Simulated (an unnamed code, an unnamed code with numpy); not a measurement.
# Band extrema and thermoelectric coefficients of AlGaAs2 ([001] superlattice of 3 + 3 monolayers, cell built by hand), part 4 of 4

Aim: where do the bands of AlGaAs2 ([001] superlattice of 3 + 3 monolayers, cell built by hand) have their extrema, how heavy are electrons and holes, and what Seebeck coefficient follows?

unnamed code; DFT r2SCAN, scalar-relativistic, plane waves, PAW; PAW set soft_1.

So far, gap on the ground-state mesh (eV): step 2 (a first look on a coarse mesh) 1.68; step 3 (relaxation) 1.64; step 4 (tighter thresholds) 1.64; step 5 (band mesh and path) 1.64; step 6 (effective masses) 1.64.

The structure was built from a prototype and need not be the compound's stable phase.

## (7) Boltzmann transport at constant relaxation time

Boltzmann transport with one relaxation time: doping only moves the chemical potential, and τ drops out of the Seebeck and Hall coefficients.

This step: DFT r2SCAN, scalar-relativistic, plane waves, PAW; PAW set soft_1 (unnamed code with numpy post-processing).

Numbers from this step:

* hole density-of-states mass at 300 K: 1.31 m_e, all valleys
* electron density-of-states mass at 300 K: 0.529 m_e, all valleys; rough where light
* gap used: 1.641 eV

Rigid bands, constant relaxation time; rows that the mesh does not resolve are left out; y agrees with x. Transport, by row, the first 40 of 48 rows:

```csv
T (K),"doping (cm^-3, + holes)",mu - E_VBM (eV),S x (uV/K),S z (uV/K),sigma/tau x (1/(Ω m s)),sigma/tau z (1/(Ω m s)),kappa_e/tau x (W/(m K s)),kappa_e/tau z (W/(m K s)),S² sigma/tau x (W/(m K² s)),S² sigma/tau z (W/(m K² s)),"R_H, B along z (cm³/C)",Lorenz number (1e-8 V²/K²),conductivity mass (m_e),minority/majority carriers,mean S with tau ~ 1/DOS (uV/K)
300,-1.00e21,2.006,-43.5,-8.7,7.88e19,4.33e19,5.85e14,2.63e14,1.49e11,3.27e9,-0.00487,2.38,0.421,7.50e-36,-0.5
300,-3.00e20,1.857,-63.5,-83.7,2.79e19,1.68e19,2.01e14,1.06e14,1.13e11,1.17e11,-0.0189,2.33,0.349,8.00e-33,-24.4
300,-1.00e20,1.765,-98.2,-175.9,1.04e19,3.56e18,7.40e13,2.29e13,1.01e11,1.10e11,-0.0617,2.34,0.347,8.40e-31,-42.8
300,-3.00e19,1.694,-156.8,-300.7,3.21e18,4.70e17,2.17e13,4.48e12,7.90e10,4.25e10,-0.208,2.31,0.368,4.40e-29,-107.1
300,-1.00e19,1.65,-237.4,-361.2,1.07e18,1.20e17,6.68e12,1.66e12,6.02e10,1.57e10,-0.626,2.22,0.375,7.10e-28,-188.2
300,-3.00e18,1.613,-336.2,-435.1,3.20e17,3.51e16,1.94e12,5.36e11,3.61e10,6.65e9,-2.09,2.18,0.376,9.80e-27,-282.1
300,-1.00e18,1.583,-429.4,-519.2,1.06e17,1.17e16,6.41e11,1.82e11,1.96e10,3.16e9,-6.27,2.17,0.376,9.40e-26,-373.1
300,-1.00e17,1.523,-627.2,-712.6,1.06e16,1.18e15,6.39e10,1.84e10,4.19e9,5.97e8,-62.7,2.17,0.376,9.60e-24,-569.7
300,1.00e17,0.1532,736.8,707.8,4.49e15,4.70e15,2.69e10,2.20e10,2.44e9,2.35e9,62.2,1.85,0.618,9.70e-24,666.7
300,1.00e18,0.0934,538.6,509.6,4.49e16,4.69e16,2.70e11,2.20e11,1.30e10,1.22e10,6.22,1.85,0.618,9.60e-26,468.4
300,3.00e18,0.0646,444.3,415.4,1.35e17,1.40e17,8.12e11,6.60e11,2.66e10,2.42e10,2.08,1.86,0.618,1.00e-26,374.1
300,1.00e19,0.0318,341.8,313.2,4.52e17,4.64e17,2.74e12,2.20e12,5.28e10,4.55e10,0.624,1.87,0.619,8.80e-28,271.5
300,3.00e19,-0.0012,251.2,222.9,1.36e18,1.35e18,8.43e12,6.56e12,8.60e10,6.72e10,0.209,1.91,0.622,8.20e-29,180.3
300,1.00e20,-0.0464,163.6,133.8,4.47e18,4.06e18,2.90e13,2.07e13,1.20e11,7.27e10,0.0634,2.02,0.65,4.30e-30,89.4
300,3.00e20,-0.1029,105.8,67.4,1.24e19,9.13e18,7.92e13,4.93e13,1.38e11,4.14e10,0.0226,2.05,0.75,1.60e-31,46
300,1.00e21,-0.2135,46.6,34.7,3.71e19,1.60e19,2.49e14,1.24e14,8.06e10,1.92e10,0.00746,2.3,0.937,6.70e-34,49.7
600,-1.00e21,1.992,-83.2,-37.5,7.83e19,3.78e19,1.12e15,4.35e14,5.42e11,5.33e10,-0.00476,2.3,0.435,2.30e-18,-21.1
600,-3.00e20,1.835,-124.9,-131.2,2.68e19,1.51e19,3.85e14,1.41e14,4.18e11,2.60e11,-0.0185,2.21,0.369,1.60e-16,-52.4
600,-1.00e20,1.733,-181.1,-234.3,9.70e18,4.21e18,1.37e14,4.09e13,3.18e11,2.31e11,-0.0595,2.23,0.358,3.50e-15,-101.4
600,-3.00e19,1.647,-263.5,-349.5,3.01e18,1.01e18,4.20e13,1.07e13,2.09e11,1.24e11,-0.203,2.24,0.36,6.10e-14,-183.5
600,-1.00e19,1.583,-350.9,-447.8,1.01e18,3.08e17,1.40e13,3.46e12,1.25e11,6.19e10,-0.611,2.24,0.362,6.40e-13,-271.4
600,-3.00e18,1.517,-452,-552.5,3.05e17,8.94e16,4.18e12,1.03e12,6.23e10,2.73e10,-2.04,2.24,0.363,7.50e-12,-372.6
600,-1.00e18,1.46,-545.9,-647.4,1.02e17,2.95e16,1.39e12,3.44e11,3.03e10,1.24e10,-6.12,2.24,0.363,6.90e-11,-466.5
600,-1.00e17,1.34,-744,-845.9,1.02e16,2.94e15,1.39e11,3.44e10,5.63e9,2.10e9,-61.2,2.24,0.363,6.90e-9,-664.5
600,1.00e17,0.3687,839.1,795.8,4.17e15,3.24e15,4.52e10,2.68e10,2.94e9,2.05e9,66.3,1.69,0.73,6.90e-9,766.3
600,1.00e18,0.2495,640.7,597.4,4.17e16,3.23e16,4.52e11,2.68e11,1.71e10,1.15e10,6.64,1.69,0.731,6.90e-11,568
600,3.00e18,0.1925,546.2,502.9,1.25e17,9.67e16,1.35e12,8.04e11,3.73e10,2.45e10,2.21,1.69,0.731,7.60e-12,473.6
600,1.00e19,0.1294,443,399.7,4.16e17,3.20e17,4.51e12,2.68e12,8.17e10,5.11e10,0.664,1.69,0.734,6.70e-13,370.9
600,3.00e19,0.0701,349.9,306.7,1.24e18,9.40e17,1.35e13,7.98e12,1.52e11,8.84e10,0.222,1.7,0.74,7.20e-14,279.1
600,1.00e20,-2.00e-4,251.4,208.3,4.08e18,2.92e18,4.45e13,2.60e13,2.58e11,1.26e11,0.0673,1.73,0.763,5.50e-15,186
600,3.00e20,-0.0778,168.3,127.2,1.18e19,7.29e18,1.30e14,7.48e13,3.35e11,1.18e11,0.023,1.81,0.821,4.10e-16,121.7
600,1.00e21,-0.2121,84.7,67.8,3.73e19,1.68e19,4.51e14,2.31e14,2.68e11,7.73e10,0.00677,2.07,0.925,9.10e-18,69.7
900,-1.00e21,1.971,-118.1,-73.1,7.71e19,3.38e19,1.57e15,5.84e14,1.08e12,1.80e11,-0.00455,2.21,0.45,2.30e-12,-41.9
900,-3.00e20,1.8,-177.7,-164.8,2.56e19,1.30e19,5.39e14,1.69e14,8.09e11,3.53e11,-0.0177,2.16,0.395,6.90e-11,-86.4
900,-1.00e20,1.682,-248.2,-263.7,9.03e18,4.18e18,1.91e14,5.22e13,5.56e11,2.90e11,-0.0565,2.17,0.38,9.40e-10,-152.2
900,-3.00e19,1.574,-340.2,-371.7,2.78e18,1.18e18,5.89e13,1.49e13,3.21e11,1.63e11,-0.193,2.19,0.377,1.30e-8,-243
900,-1.00e19,1.484,-431,-468,9.33e17,3.83e17,1.98e13,4.86e12,1.73e11,8.39e10,-0.582,2.2,0.376,1.20e-7,-333.7
900,-3.00e18,1.389,-533.3,-572.4,2.81e17,1.14e17,5.95e12,1.45e12,7.98e10,3.73e10,-1.94,2.2,0.376,1.40e-6,-436
900,-1.00e18,1.303,-627.6,-667.2,9.36e16,3.78e16,1.99e12,4.84e11,3.69e10,1.68e10,-5.83,2.2,0.376,1.20e-5,-530.3
900,-1.00e17,1.125,-824.5,-863.7,9.38e15,3.79e15,2.22e11,6.32e10,6.38e9,2.82e9,-58.2,2.5,0.375,0.0012,-727.9
```

Mean of the diagonal. Table of Seebeck coefficient by p-type doping:

```csv
p-type doping (cm^-3),300 K (μV/K),600 K (μV/K),900 K (μV/K)
1.0e17,727,825,871
1.0e18,529,626,678
3.0e18,435,532,584
1.0e19,332,429,480
3.0e19,242,336,386
1.0e20,154,237,285
3.0e20,93,155,197
1.0e21,42.6,79.1,112
```

The density of states has structure finer than the step of the table below, so its rows give means over 0.2 eV, whole bins alone (the curve runs from -1.5 to 3.14 eV). Peaks (eV: height): -1.18: 9.24, 2.98: 9.56.

The density of states by energy, zero at the valence-band maximum; means over each step:

```csv
energy (eV),density of states (states/eV/cell)
-1.4,8.33
-1.2,8.63
-1.0,6.68
-0.8,4.63
-0.6,3.37
-0.4,2.19
-0.2,1.77
0.0,0.293
0.2,0
0.4,0
0.6,0
0.8,0
1.0,0
1.2,0
1.4,0
1.6,0.0362
1.8,0.549
2.0,1.81
2.2,2.96
2.4,4.66
2.6,5.58
2.8,7.83
3.0,8.08
```

Settings: bands on 10×10×4 points, 456 star functions (5 a point), sums on 77×77×20; no shift of the gap.

The thermal density-of-states mass of electrons, 0.53 mₑ, differs from 0.12 mₑ from the curvature and the valley count: further valleys within a few kT add their states.

## (8) What came out

```json
{
 "gap": "1.641 eV, direct",
 "valence-band maximum": "Γ",
 "conduction-band minimum": "Γ",
 "electron masses (mₑ)": "0.0979, 0.0979, 0.196",
 "hole masses along [100], from the top branch down (mₑ)": "3.1, 0.0805, 0.419",
 "hole masses along [001], from the top branch down (mₑ)": "0.453, 0.453, 0.0978",
 "Seebeck coefficient at 300 K, n-type 1e19 cm⁻³ (x, y, z)": "-237, -237, -361 µV/K",
 "Seebeck coefficient at 300 K, p-type 1e19 cm⁻³ (x, y, z)": "342, 342, 313 µV/K"
}
```

What this shows: AlGaAs2 ([001] superlattice of 3 + 3 monolayers, cell built by hand) has a direct gap of 1.64 eV at this level, from Γ to Γ, with conductivity masses of 0.12 mₑ (from the curvature) for electrons and 0.62 mₑ (thermal average) for holes. The conduction valley is anisotropic: its heaviest mass is 2.0 times its lightest. It turns non-parabolic quickly (5.2 per eV), so the mass rises with filling. A second conduction valley lies only 0.021 eV higher, about kT at 300 K or less and within the error of the functional, so it shares the electrons and the place of the minimum is not settled. The valence top is 2-fold degenerate, so holes have several branches whose masses depend on direction. At 1e20 cm⁻³ and 300 K the power factor over τ is about equal for electrons and holes. Between 1e17 and 1e18 cm⁻³ the Seebeck coefficient of holes falls by 198 µV/K, the (k/e) ln 10 = 198 µV/K a decade of a non-degenerate gas. At 300 K and 1e18 cm⁻³ the electrons give a Lorenz number of 2.17e-8 V²/K², against 1.86e-8 for one parabolic band: non-parabolic or further bands raise it, and so does an edge that the interpolation resolves poorly, so the value is rough. Semilocal functionals usually give gaps that are too small, and light masses that are too light along with them. Spin–orbit coupling is left out, which can shift and split bands of the heavier elements. The PAW files were made for PBE, whichever functional acts on the valence electrons. The cell was built by hand with ideal stacking and relaxed free-standing, without a substrate.

Wall times in the study that this comes from, which may hold more runs than are used here (unnamed code, r2SCAN, AlGaAs2, 12 atoms, cutoff 500 eV), all on 4 threads of Intel Xeon at 2.50GHz (Skylake/Cascade Lake), shared host:

| run | k-mesh | dense mesh | runs | wall time |
| --- | --- | --- | --- | --- |
| SCF | 4×4×1 | – | 1 | 23 s |
| cell relaxation | 6×6×2 | – | 2 | 2.3 to 3.4 min each |
| SCF, dense-mesh levels and bands, from a saved state | 6×6×2 | 10×10×4 | 1 | 2.7 min |
| SCF and states at listed k-points, from a saved state | 6×6×2 | – | 1 | 5.6 min |

Each time is that of one step. Some steps read the files of earlier runs, which need not all be listed here.

[Launcher and loader lines and one remark on files are left out of these logs.]

[Logs are printed without paths, hosts, clocks, repeated set-up lines and the standing remarks that a program may print on its own settings, such as how far it seeks lower states.]

[Hosts, paths, dates, database ids (printed as entryN), source tags and the programs' standing remarks are cut or masked in the printed files.]
